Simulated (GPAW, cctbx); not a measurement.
# Si under hydrostatic strain (PBE): the 111 structure factor

Question: how do the X-ray and electron structure factors of 111 follow the lattice constant, and does the bonding part keep its size?

Si (Fd-3m, 8 atoms in the cube) is run at 7 fixed lattice constants; settings at the smallest: PBE, 600 eV, 7×7×7 k-points, Fermi–Dirac width 0.02 eV. All densities: GPAW, PBE, all-electron density rebuilt from PAW, static atoms, no spin–orbit coupling; “free” means superposed spherical PBE atoms. F and V are absolute values.

| a (Å) | d (Å) | F free (e) | F crystal (e) | ΔF (e) | V free (V) | V crystal (V) | Δρ at the bond midpoint (e/Å³) |
| --- | --- | --- | --- | --- | --- | --- | --- |
| 5.2512 | 3.0318 | 59.04 | 60.06 | +1.02 | 5.864 | 5.567 | +0.21 |
| 5.3332 | 3.0791 | 59.38 | 60.36 | +0.98 | 5.677 | 5.397 | +0.20 |
| 5.4700 | 3.1581 | 59.93 | 60.83 | +0.91 | 5.382 | 5.129 | +0.19 |
| 5.5411 | 3.1992 | 60.20 | 61.08 | +0.87 | 5.236 | 4.997 | +0.18 |
| 5.6122 | 3.2402 | 60.48 | 61.31 | +0.83 | 5.095 | 4.869 | +0.17 |
| 5.6888 | 3.2844 | 60.77 | 61.56 | +0.80 | 4.949 | 4.735 | +0.17 |

**Problem.** Fit |V(111)| of the crystal against a and predict it at a = 5.4044 Å.

Take x = a − 5.5. Least squares by hand for |V| = A + B·x, n = 6: Σx = -0.10350, Σy = 30.6940, Σx² = 0.140547, Σxy = -0.7935. B = (nΣxy − ΣxΣy)/(nΣx² − (Σx)²) = -1.9028, A = (Σy − BΣx)/n = 5.0828. Residuals: +0.011, -0.003, -0.011, -0.008, 0.000, +0.011 V.

At x = -0.0956 the line gives 5.265 V.

A parabola through the same points has an x² coefficient of +0.4532 (r.m.s. residual 0.000, against 0.009 for the line) and gives 5.256 V.

The withheld run gives 5.255 V: the line misses by +0.010 and the parabola by +0.001 V, on a range of 0.832 V across the series. Its full row: a (Å) 5.4044, d (Å) 3.1202, F free (e) 59.67, F crystal (e) 60.61, ΔF (e) +0.94, V free (V) 5.521, V crystal (V) 5.255, Δρ at the bond midpoint (e/Å³) +0.20.

|V| falls by 0.104 V, or 2.0 %, for each per cent of expansion. The bonding part ΔF goes from +1.02 e at the smallest cell to +0.80 e at the largest, so it shrinks as the cell expands. In V it is worth -5.1 to -4.3 %.

Wall times in the study that this comes from, which may hold more runs than are used here (Si), on shared hosts:

| program | run | level | atoms | k-mesh | cutoff | hardware | runs | wall time |
| --- | --- | --- | --- | --- | --- | --- | --- | --- |
| GPAW | SCF and density | PBE | 2 | 7×7×7 | 600 eV | 4 MPI ranks of Arm Neoverse V2 | 4 | 4 to 4.4 s each |
| cctbx | structure factors | – | – | – | – | 1 thread of Arm Neoverse V2 | 4 | 0.26 to 0.33 s each |
| GPAW | SCF and density | PBE | 2 | 7×7×7 | 600 eV | 4 MPI ranks of Arm Neoverse N1 | 2 | 7 s each |
| cctbx | structure factors | – | – | – | – | 1 thread of Arm Neoverse N1 | 2 | 0.42 to 0.43 s each |
| GPAW | SCF and density | PBE | 2 | 7×7×7 | 600 eV | 4 MPI ranks of AMD EPYC (Zen 3) | 1 | 18 s |
| cctbx | structure factors | – | – | – | – | 1 thread of AMD EPYC (Zen 3) | 1 | 1.2 s |

Each time is that of one step. Some steps read the files of earlier runs, which need not all be listed here.
